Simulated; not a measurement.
**Metal on semiconductor: SiC/Be2C/Cd**

Is SiC/Be2C/Cd a contact for electrons or for holes? The semiconductor is SiC zinc blende(111), undoped, with its far face capped by hydrogen, and the metal is Cd hcp(0001), with Be2C fluorite(111) between them (whole trilayers). After relaxation the nearest pair at the metal is Cd–Be at 3.55 Å, at a slant, too long for a bond. The common net has a side of 3.097 Å, which strains the semiconductor by +0.0 %, the layer between by +1.1 % and the metal by +2.2 %, against typed lattice constants near PBE's. The first steps treat the bulk crystals alone.

Calculated with an electronic-structure code; PBE DFT, plane waves, PAW files, in the first sound run; inputs show where later runs differ.

Most raw output is cut from this account.

## Step 1: Set-up

It takes space group F-43m (No. 216, cubic). The conventional cell has a = 4.380 Å, b = 4.380 Å, c = 4.380 Å, α = 90.00°, β = 90.00°, γ = 90.00°. Nearest to Si lie 4 C at 1.90 Å. Nearest to C lie 4 Si at 1.90 Å. Farther neighbours are not listed.

Structure file:

```cif
data_structure
_symmetry_space_group_name_H-M 'F-43m'
_symmetry_Int_Tables_number 216
_cell_length_a 4.3799
_cell_length_b 4.3799
_cell_length_c 4.3799
_cell_angle_alpha 90.000
_cell_angle_beta 90.000
_cell_angle_gamma 90.000
_cell_volume 84.02
loop_
_atom_site_label
_atom_site_type_symbol
_atom_site_symmetry_multiplicity
_atom_site_Wyckoff_symbol
_atom_site_fract_x
_atom_site_fract_y
_atom_site_fract_z
_atom_site_occupancy
Si1 Si 4 a 0.00000 0.00000 0.00000 1
C1 C 4 c 0.25000 0.25000 0.25000 1
```

## Step 2: The strained electrode, 6 atoms, electrode SiC zinc blende(111)

The electrode is held to the junction's net and relaxed along the normal; its spacing is used for the ideal lead layers.

File input.yaml:

```yaml
crystal:
  lattice:
    - [3.097, 0.0, 0.0]
    - [-1.5485, 2.6820806755, 0.0]
    - [0.0, 0.0, 7.5866014998]
  atoms:
    - { symbol: Si, position: [0.0, 0.0, 0.0] }
    - { symbol: C, position: [0.0, 0.0, 0.25] }
    - { symbol: Si, position: [0.3333333333, 0.6666666667, 0.3333333333] }
    - { symbol: C, position: [0.3333333333, 0.6666666667, 0.5833333333] }
    - { symbol: Si, position: [0.6666666667, 0.3333333333, 0.6666666667] }
    - { symbol: C, position: [0.6666666667, 0.3333333333, 0.9166666667] }
kpoints:
  mp_grid: { grid: [12, 12, 4] }
scf:
  occupations: { method: fermi_dirac, width: 0.1 }
  max_iter: 150
hamiltonian:
  xc: pbe
relax:
  f_tol: 0.01
  max_steps: 40
  cell: { fix: [a, b, angles] }
```

The run is started by

```console
$ dft run input.yaml --threads 4 --pin off --max-ram 16384MiB --backend cpu --events-out ev --progress --plain --runs-dir out
```

Elapsed: 11 s, on 4 threads of Arm Neoverse N1, shared host; peak memory 0.42 GiB.

Little changed from the start: no atom moved by 0.005 Å and no cell edge by 0.1 %.

Numbers from this step:

```
free energy  : -2661.4807 eV
Fermi energy : 10.07 eV
pressure     : -0.01165 GPa
```

## Step 3: Layer spacing of the electrode, 2 atoms, electrode Cd hcp(0001)

System of this step: Cd. The structure is hexagonal, space group P6_3/mmc (No. 194). The conventional cell has a = 3.097 Å, b = 3.097 Å, c = 5.612 Å, α = 90.00°, β = 90.00°, γ = 120.00°. Cd has 12 Cd at 3.10 to 3.33 Å nearest.

input.yaml, the sections that differ from step 2:

```yaml
crystal:
  lattice:
    - [3.097, 0.0, 0.0]
    - [-1.5485, 2.6820806755, 0.0]
    - [0.0, 0.0, 5.6117722772]
  atoms:
    - { symbol: Cd, position: [0.0, 0.0, 0.0] }
    - { symbol: Cd, position: [0.3333333333, 0.6666666667, 0.5] }
kpoints:
  mp_grid: { grid: [12, 12, 6] }
# scf, hamiltonian, relax: as in step 2
```

It took 9.4 s on 4 threads; peak memory 0.38 GiB; 33 s of CPU time.

Step by step:

```tsv
step	energy less that of the first step (eV)	largest force component (eV/Å)	pressure (GPa)	volume (Å³)
1	0.0000	0.0000	-0.82	46.61
2	-0.0008	0.0000	-1.01	46.88
3	0.0009	0.0000	-2.15	48.68
4	-0.0019	0.0000	-1.48	47.56
5	-0.0019	0.0000	-1.57	47.69
6*	-0.0023	0.0000	-1.57	47.69
```

Relaxation steps marked * repeat the geometry before them on a plane-wave basis chosen anew for their cell, so energy and pressure can jump there. Relaxation step 3 was tried and not accepted.

Forces are held to the 24 operations that the run works with; a distortion that breaks them can't arise in this run.

```tsv
conventional cell, symmetrised	before	after	change
a (Å)	3.097	3.097	-0.0 %
b (Å)	3.097	3.097	-0.0 %
c (Å)	5.612	5.742	+2.3 %
volume (Å³/atom)	23.31	23.85	+2.3 %
```

The relaxed structure:

```xyz
2
Lattice="3.0970 0.0000 0.0000 -1.5485 2.6821 0.0000 0.0000 0.0000 5.7417" Properties=species:S:1:pos:R:3 pbc="T T T"
Cd    0.0000    0.0000    0.0000
Cd    0.0000    1.7881    2.8709
```

Numbers from this step:

* free energy: -16508.8974 eV
* Fermi energy: 12.96 eV
* pressure: -1.569 GPa

## Step 4: Relaxation

System of this step: SiC/Be2C/Cd. The cell holds 21 atoms: 6 C, 3 Si, 6 Be, 5 Cd and 1 H. Its edges and angles: a = 3.097 Å, b = 3.097 Å, c = 41.927 Å, α = 90.0°, β = 90.0°, γ = 120.0°. Vacuum lies along c.

The bonds at the contact set its dipole, and with it the barrier heights, so the interface is relaxed first in a short slab. The dipole correction removes the field between the unlike outer faces.

File input.yaml:

```yaml
crystal:
  lattice:
    - [3.097, 0.0, 0.0]
    - [-1.5485, 2.6820806755, 0.0]
    - [0.0, 0.0, 41.9268734832]
  atoms:
    - { symbol: C, position: [0.0, 0.0, 0.1908084084] }
    - { symbol: Si, position: [0.33333333, 0.66666667, 0.2058874434] }
    - { symbol: C, position: [0.33333333, 0.66666667, 0.2511245483] }
    - { symbol: Si, position: [0.66666667, 0.33333333, 0.2662035833] }
    - { symbol: C, position: [0.66666667, 0.33333333, 0.3114406882] }
    - { symbol: Si, position: [0.0, 0.0, 0.3265197232] }
    - { symbol: Be, position: [0.33333333, 0.66666667, 0.3536854701] }
    - { symbol: C, position: [0.66666667, 0.33333333, 0.3684718838] }
    - { symbol: Be, position: [0.0, 0.0, 0.3832582976] }
    - { symbol: Be, position: [0.66666667, 0.33333333, 0.4128311251] }
    - { symbol: C, position: [0.0, 0.0, 0.4276175388] }
    - { symbol: Be, position: [0.33333333, 0.66666667, 0.4424039525] }
    - { symbol: Be, position: [0.0, 0.0, 0.47197678] }
    - { symbol: C, position: [0.33333333, 0.66666667, 0.4867631938] }
    - { symbol: Be, position: [0.66666667, 0.33333333, 0.5015496075] }
    - { symbol: Cd, position: [0.0, 0.0, 0.5414982574] }
    - { symbol: Cd, position: [0.33333333, 0.66666667, 0.6084215909] }
    - { symbol: Cd, position: [0.0, 0.0, 0.6753449245] }
    - { symbol: Cd, position: [0.33333333, 0.66666667, 0.742268258] }
    - { symbol: Cd, position: [0.0, 0.0, 0.8091915916] }
    - { symbol: H, position: [0.0, 0.0, 0.1645722523] }
kpoints:
  mp_grid: { grid: [8, 8, 1] }
scf:
  occupations: { method: fermi_dirac, width: 0.1 }
  max_iter: 150
hamiltonian:
  xc: pbe
efield:
  axis: 3
  dipole_correction: true
relax:
  f_tol: 0.04
  max_steps: 60
output:
  forces: true
```

Elapsed: 3.1 min, on 4 threads; peak memory 1.1 GiB.

Step by step:

```tsv
step	energy less that of the first step (eV)	largest force component (eV/Å)
1	0.0000	4.3165
2	-1.9337	3.4233
3	-3.1396	1.3440
4	-3.6355	0.7102
5	-3.9437	0.4608
6	-4.1163	0.1490
7	-4.2054	0.1144
8	-4.2487	0.0784
9	-4.2691	0.0505
10	-4.2785	0.0423
11	-4.2796	0.0327
12	-4.2793	0.0533
13	-4.2799	0.0035
```

Relaxation step 12 was tried and not accepted.

The run keeps the 6 symmetry operations that it works with, so distortions that break them were not tested.

The atoms that moved most (Å):

```tsv
atom	dx	dy	dz	length
Cd16	0.000	0.000	1.438	1.438
Cd17	0.000	0.000	1.425	1.425
Cd18	0.000	0.000	1.237	1.237
Si6	0.000	0.000	-1.055	1.055
Si2	0.000	0.000	-1.044	1.044
Si4	0.000	0.000	-1.044	1.044
C3	0.000	0.000	-1.043	1.043
Cd19	0.000	0.000	1.036	1.036
```

Numbers from this step:

| Property | Result |
| --- | --- |
| free energy | -45258.3233 eV |
| Fermi energy | 6.903 eV |

The largest force component on a free atom ends at 0.0035 eV/Å. At one or more of this run's solves the program warned of density in the dipole ramp over its bound, where dipole, forces and levels can be off.

## Step 5: T(E) from the semiconductor into the metal, atomic planes in the barrier 6, gap between the electrodes 8.99 Å

This step: PBE DFT, plane waves, PAW files; ballistic transmission by layer matching between semi-infinite leads.

System of this step: SiC/Be2C/Cd. The cell holds 33 atoms: 9 C, 7 Si, 4 Be, 12 Cd and 1 H. Its edges and angles: a = 3.097 Å, b = 3.097 Å, c = 71.131 Å, α = 90.0°, β = 90.0°, γ = 120.0°. Regions: left electrode, 14 atoms (7 C and 7 Si); barrier, 6 atoms (4 Be and 2 C); right electrode, 12 atoms (12 Cd). Vacuum lies along c.

The semiconductor is one lead and the metal the other. The lead's open channels mark its band edges against the Fermi level.

File input.yaml:

```yaml
crystal:
  lattice:
    - [3.097, 0.0, 0.0]
    - [-1.5485, 2.6820806755, 0.0]
    - [0.0, 0.0, 71.1311601046]
  atoms:
    - { symbol: C, position: [0.66666667, 0.33333333, 0.1138741444] }
    - { symbol: Si, position: [0.0, 0.0, 0.1227606765] }
    - { symbol: C, position: [0.0, 0.0, 0.1494235777] }
    - { symbol: Si, position: [0.33333333, 0.66666667, 0.1583101098] }
    - { symbol: C, position: [0.33333333, 0.66666667, 0.184973011] }
    - { symbol: Si, position: [0.66666667, 0.33333333, 0.1938595431] }
    - { symbol: C, position: [0.66666667, 0.33333333, 0.2205224443] }
    - { symbol: Si, position: [0.0, 0.0, 0.2294089764] }
[... 21 atom lines left out ...]
    - { symbol: Cd, position: [0.0, 0.0, 0.820869703] }
    - { symbol: Cd, position: [0.66666667, 0.33333333, 0.8612299743] }
    - { symbol: Cd, position: [0.0, 0.0, 0.9015902455] }
    - { symbol: H, position: [0.66666667, 0.33333333, 0.0984097545] }
kpoints:
  mp_grid: { grid: [12, 12, 1] }
scf:
  occupations: { method: fermi_dirac, width: 0.1 }
  max_iter: 150
hamiltonian:
  xc: pbe
efield:
  axis: 3
  dipole_correction: true
output:
  transmission:
    kmesh: [18, 18]
    e_range: [-2.5, 2.5]
    de: 0.05
    leads: [[5, 7], [26, 28]]
  dos: { projected: true, e_range: [-6, 5], de: 0.05 }
  write_potential: true
  write_density: true
  volumetric_format: npy
  elf: true
```

Elapsed: 6.2 min, on 4 threads; peak memory 3.8 GiB; 24 min of CPU time.

This step gave:

- free energy: -106150.9316 eV
- Fermi energy: 8.800 eV
- level to which the leads are filled: 0 eV from the Fermi level
- transmission at the Fermi level (a spin, zone mean): 0
- channels of the lower lead: 0
- channels of the upper lead: 0.7562
- potential step in the lower lead: 16.8 meV
- potential step in the upper lead: 14.8 meV

One spin. Table of transmission, zone mean by energy, zero at the Fermi level:

```tsv
energy (eV)	transmission, zone mean
-2.50	0.121
-2.45	0.164
-2.35	0.106
-2.15	0.137
-2.00	0.0970
-1.90	0.129
-1.80	0.108
-1.65	0.107
-1.45	0.0659
-1.30	0.0591
-1.10	0.0280
-0.95	0
-0.80	0
-0.60	0
-0.45	0
-0.25	0
-0.10	0
0.00	0
0.10	0
0.25	0
0.45	1.2e-4
0.60	9.2e-4
0.80	0.00261
0.95	0.00343
1.10	0.00532
1.30	0.0103
1.45	0.0205
1.65	0.0252
1.80	0.0323
2.00	0.0426
2.15	0.0501
2.35	0.0665
2.45	0.0772
2.50	0.0709
```

One spin. The open channels, zone mean by energy, zero at the Fermi level:

```tsv
energy (eV)	lower lead	upper lead
-2.50	1.52	0.725
-2.35	1.37	0.762
-2.25	1.35	0.744
-2.10	1.17	0.790
-1.95	0.972	0.762
-1.80	0.75	0.781
-1.70	0.657	0.818
-1.55	0.472	0.799
-1.40	0.398	0.762
-1.30	0.306	0.855
-1.15	0.157	0.836
-1.00	0.0648	0.762
-0.90	0	0.744
-0.75	0	0.781
-0.60	0	0.762
-0.45	0	0.651
-0.35	0	0.614
-0.20	0	0.664
-0.05	0	0.719
0.00	0	0.756
0.05	0	0.793
0.20	0	0.904
0.35	0	0.948
0.45	0.00926	0.985
0.60	0.0278	0.855
0.75	0.0648	1.04
0.90	0.120	1.11
1.00	0.120	1.06
1.15	0.176	1.11
1.30	0.176	1.13
1.40	0.213	1.17
1.55	0.306	1.21
1.70	0.306	1.28
1.80	0.343	1.30
1.95	0.361	1.20
2.10	0.472	1.18
2.25	0.528	1.29
2.35	0.565	1.33
2.50	0.602	1.38
```

Projected DOS an atom over height of the atomic layer and energy from the Fermi level. Layers: H C Si C Si C Si C Si C Si C Si C Si Be C Be Be C Be Cd Cd Cd Cd Cd Cd Cd Cd Cd Cd Cd Cd; projections on atoms miss part of the total, and the computed bands can run out at the top of the range; a column is the mean of 3 neighbouring layers, the last of those left over.

Ten even steps from '0' (0.000 states/eV) to '9' (0.643 states/eV), each cell a mean:
```
44544010000
44444010000
34544000000
22223000000
22223000000
01113001111
01111001111
00001002222
00002002222
00002002222
00004111111
00002222222
22121442222
36452553333
49684443333
59695443334
59796554444
59797443333
48687443333
56566333343
45566442232
65454442223
```
Columns: height of the atomic layer (Å) from 7.94 to 61.3 (not evenly spaced); rows upwards: energy from the Fermi level (eV) from -6 to 5.

Valence density in the ca plane at fractional y = 0.333, with atoms of C and Si and Be and Cd and H within 0.2 Å of it. It is the smooth field of the valence electrons, not physical close to the nuclei.

Values in units of 1e0 e/Å³, 5 rows by 16 columns, each cell a mean:
```
0.1 0.2 0.1 0.3 0.4 0.5 1.0 0.3 0.1 0.8 0.7 0.3 0.3 0.1 0.1 2.8
0.1 0.1 0.1 0.2 0.2 0.9 1.6 0.3 0.1 1.2 1.1 0.2 0.2 0.1 0.1 9.3
0.1 0.2 0.1 0.3 0.4 0.5 1.0 0.3 0.1 0.8 0.7 0.3 0.3 0.1 0.1 3.0
0.3 0.6 0.3 0.4 0.4 0.2 0.4 0.2 0.1 0.3 0.3 0.3 0.5 0.2 0.1 0.2
0.3 0.6 0.3 0.4 0.4 0.2 0.3 0.2 0.1 0.3 0.3 0.3 0.5 0.2 0.1 0.2
```
Columns run along c (16.0 Å, from fractional 0.24 to 0.46 of the cell), rows up along a (3.1 Å). Atoms in or near the plane, at fractional coordinates: Si at (0.30, 0.67), C at (0.33, 0.67), C at (0.38, 0.67), Be at (0.40, 0.67), Cd at (0.46, 0.67).

ELF in the ca plane at fractional y = 0.333, with atoms of C and Si and Be and Cd and H within 0.2 Å of it. It is the smooth field of the valence electrons, not physical close to the nuclei.

Values, 5 rows by 16 columns, each cell a mean:
```
0.75 0.32 0.37 0.75 0.65 0.29 0.46 0.17 0.16 0.41 0.30 0.20 0.22 0.21 0.29 0.42
0.39 0.23 0.39 0.38 0.67 0.07 0.14 0.07 0.18 0.67 0.45 0.22 0.29 0.24 0.42 0.69
0.74 0.31 0.37 0.74 0.65 0.28 0.45 0.16 0.16 0.42 0.30 0.20 0.22 0.21 0.29 0.43
0.55 0.48 0.31 0.55 0.36 0.52 0.79 0.40 0.16 0.22 0.20 0.18 0.25 0.19 0.20 0.21
0.54 0.48 0.31 0.54 0.35 0.52 0.79 0.40 0.16 0.22 0.20 0.18 0.25 0.19 0.20 0.21
```
Columns run along c (16.0 Å, from fractional 0.33 to 0.55 of the cell), rows up along a (3.1 Å). Atoms in or near the plane, at fractional coordinates: C at (0.38, 0.67), Be at (0.40, 0.67), Cd at (0.46, 0.67), Cd at (0.54, 0.67).

Electrostatic potential energy in the ca plane at fractional y = 0.333, with atoms of C and Si and Be and Cd and H within 0.2 Å of it. With pseudopotentials it is smooth inside the atoms' cores, unlike the true potential.

Values in eV, 5 rows by 16 columns, each cell a mean:
```
 -6  10  11  -6   4  -6   6  11   8 -12  -4  10   7   9  -4 -13
-25  11  11 -27  -8 -28   0  12   5 -21 -12  10  10  10 -11 -22
 -7  10  11  -6   4  -7   6  11   8 -12  -5  10   7   9  -4 -13
  2   6   9   6   7   8   6  10  11   6   8   9  -2   7   8   6
  2   6   9   6   7   9   6  10  11   7   8   9  -3   6   8   6
```
Columns run along c (16.0 Å, from fractional 0.33 to 0.55 of the cell; values clipped at the 3rd and 97th percentile), rows up along a (3.1 Å). Atoms in or near the plane, at fractional coordinates: C at (0.38, 0.67), Be at (0.40, 0.67), Cd at (0.46, 0.67), Cd at (0.54, 0.67).

The semiconductor's channels close between -1.00 and +0.45 eV. In the worse lead the potential repeats within 17 meV, which the program lets pass. At one or more of this run's solves the program warned of density in the dipole ramp over its bound, where dipole, forces and levels can be off.

## Step 6: The contact's transmission, atomic planes in the barrier 9, gap between the electrodes 11.51 Å

System of this step: SiC/Be2C/Cd. The cell holds 36 atoms: 10 C, 7 Si, 6 Be, 12 Cd and 1 H. Cell: a = 3.097 Å, b = 3.097 Å, c = 73.648 Å, α = 90.0°, β = 90.0°, γ = 120.0°. Regions: left electrode, 14 atoms (7 C and 7 Si); barrier, 9 atoms (6 Be and 3 C); right electrode, 12 atoms (12 Cd). Vacuum lies along c.

A thicker layer between them.

File input.yaml:

```yaml
crystal:
  lattice:
    - [3.097, 0.0, 0.0]
    - [-1.5485, 2.6820806755, 0.0]
    - [0.0, 0.0, 73.648265145]
  atoms:
    - { symbol: C, position: [0.66666667, 0.33333333, 0.1099822241] }
    - { symbol: Si, position: [0.0, 0.0, 0.1185650377] }
    - { symbol: C, position: [0.0, 0.0, 0.1443166707] }
    - { symbol: Si, position: [0.33333333, 0.66666667, 0.1528994844] }
    - { symbol: C, position: [0.33333333, 0.66666667, 0.1786511174] }
    - { symbol: Si, position: [0.66666667, 0.33333333, 0.187233931] }
    - { symbol: C, position: [0.66666667, 0.33333333, 0.212985564] }
    - { symbol: Si, position: [0.0, 0.0, 0.2215683777] }
[... 24 atom lines left out ...]
    - { symbol: Cd, position: [0.33333333, 0.66666667, 0.826991908] }
    - { symbol: Cd, position: [0.0, 0.0, 0.8659727707] }
    - { symbol: Cd, position: [0.33333333, 0.66666667, 0.9049536335] }
    - { symbol: H, position: [0.66666667, 0.33333333, 0.0950463665] }
kpoints:
  mp_grid: { grid: [12, 12, 1] }
scf:
  occupations: { method: fermi_dirac, width: 0.1 }
  max_iter: 150
hamiltonian:
  xc: pbe
efield:
  axis: 3
  dipole_correction: true
output:
  transmission:
    kmesh: [18, 18]
    e_range: [-2.5, 2.5]
    de: 0.05
    leads: [[5, 7], [29, 31]]
  dos: { projected: true, e_range: [-6, 5], de: 0.05 }
  write_potential: true
  write_density: true
  volumetric_format: npy
```

Run time: 7.2 min. Hardware: 4 threads; peak memory 4 GiB; 28 min of CPU time.

Numbers from this step:

| Property | Result |
| --- | --- |
| free energy | -106588.0947 eV |
| Fermi energy | 8.809 eV |
| potential step in the lower lead | 17.3 meV |
| potential step in the upper lead | 14.7 meV |

One spin. The transmission, zone mean by energy, zero at the Fermi level:

energy (eV), transmission, zone mean and a bar:
```
   -2.400      0.284 ##############################
   -2.200      0.138 ###############
   -2.000      0.112 ############
   -1.800      0.101 ###########
   -1.750      0.114 ############
   -1.600      0.063 #######
   -1.400      0.075 ########
   -1.300      0.100 ###########
   -1.200      0.064 #######
   -1.000      0.009 #
   -0.800      0.000 
   -0.600      0.000 
   -0.400      0.000 
   -0.200      0.000 
    0.000      0.000 
    0.200      0.000 
    0.400      0.000 
    0.600      0.000 
    0.800      0.001 
    1.000      0.001 
    1.200      0.003 
    1.400      0.006 #
    1.600      0.010 #
    1.800      0.018 ##
    2.000      0.038 ####
    2.200      0.059 ######
    2.250      0.060 ######
    2.400      0.057 ######
```

One spin. Table of open channels, zone mean by energy, zero at the Fermi level:

```tsv
energy (eV)	lower lead	upper lead
-2.400	1.41	0.781
-2.200	1.32	0.744
-2.000	1.05	0.790
-1.800	0.75	0.781
-1.600	0.583	0.799
-1.400	0.435	0.762
-1.200	0.269	0.818
-1.000	0.0648	0.762
-0.800	0	0.781
-0.600	0	0.762
-0.400	0	0.688
-0.200	0	0.664
0.000	0	0.756
0.200	0	0.904
0.400	0	0.910
0.600	0.0278	0.855
0.800	0.0648	1.11
1.000	0.120	1.06
1.200	0.176	1.13
1.400	0.213	1.17
1.600	0.306	1.13
1.800	0.343	1.30
2.000	0.398	1.23
2.200	0.528	1.29
2.400	0.602	1.35
```

Projected DOS an atom over height of the atomic layer and energy from the Fermi level. Layers: H C Si C Si C Si C Si C Si C Si C Si Be C Be Be C Be Be C Be Cd Cd Cd Cd Cd Cd Cd Cd Cd Cd Cd Cd; projections on atoms miss part of the total, and the computed bands can run out at the top of the range; a column is the mean of 3 neighbouring layers, the last of those left over.

Ten even steps from '0' (0.000 states/eV) to '9' (0.643 states/eV), each cell a mean:
```
445440010000
444440000000
345440000000
222230000000
122230000000
011120001111
011110001111
000010002222
000020002222
000020002222
000041001111
000022112222
221213332222
364525443333
496845353333
596955363334
597964344444
497873433333
486875753333
565763433343
444553333332
754554442222
```
Columns: height of the atomic layer (Å) from 7.94 to 63.8 (not evenly spaced); rows upwards: energy from the Fermi level (eV) from -6 to 5.

The semiconductor's channels close between -1.00 and +0.45 eV. In the worse lead the potential repeats within 17 meV, which the program lets pass. At one or more of this run's solves the program warned of density in the dipole ramp over its bound, where dipole, forces and levels can be off.

[end of part 1 of 2]

[Logs are printed without paths, hosts, clocks, repeated set-up lines and the standing remarks that a program may print on its own settings, such as how far it seeks lower states.]

[Hosts, paths, dates, database ids (printed as entryN), source tags and the programs' standing remarks are cut or masked in the printed files.]
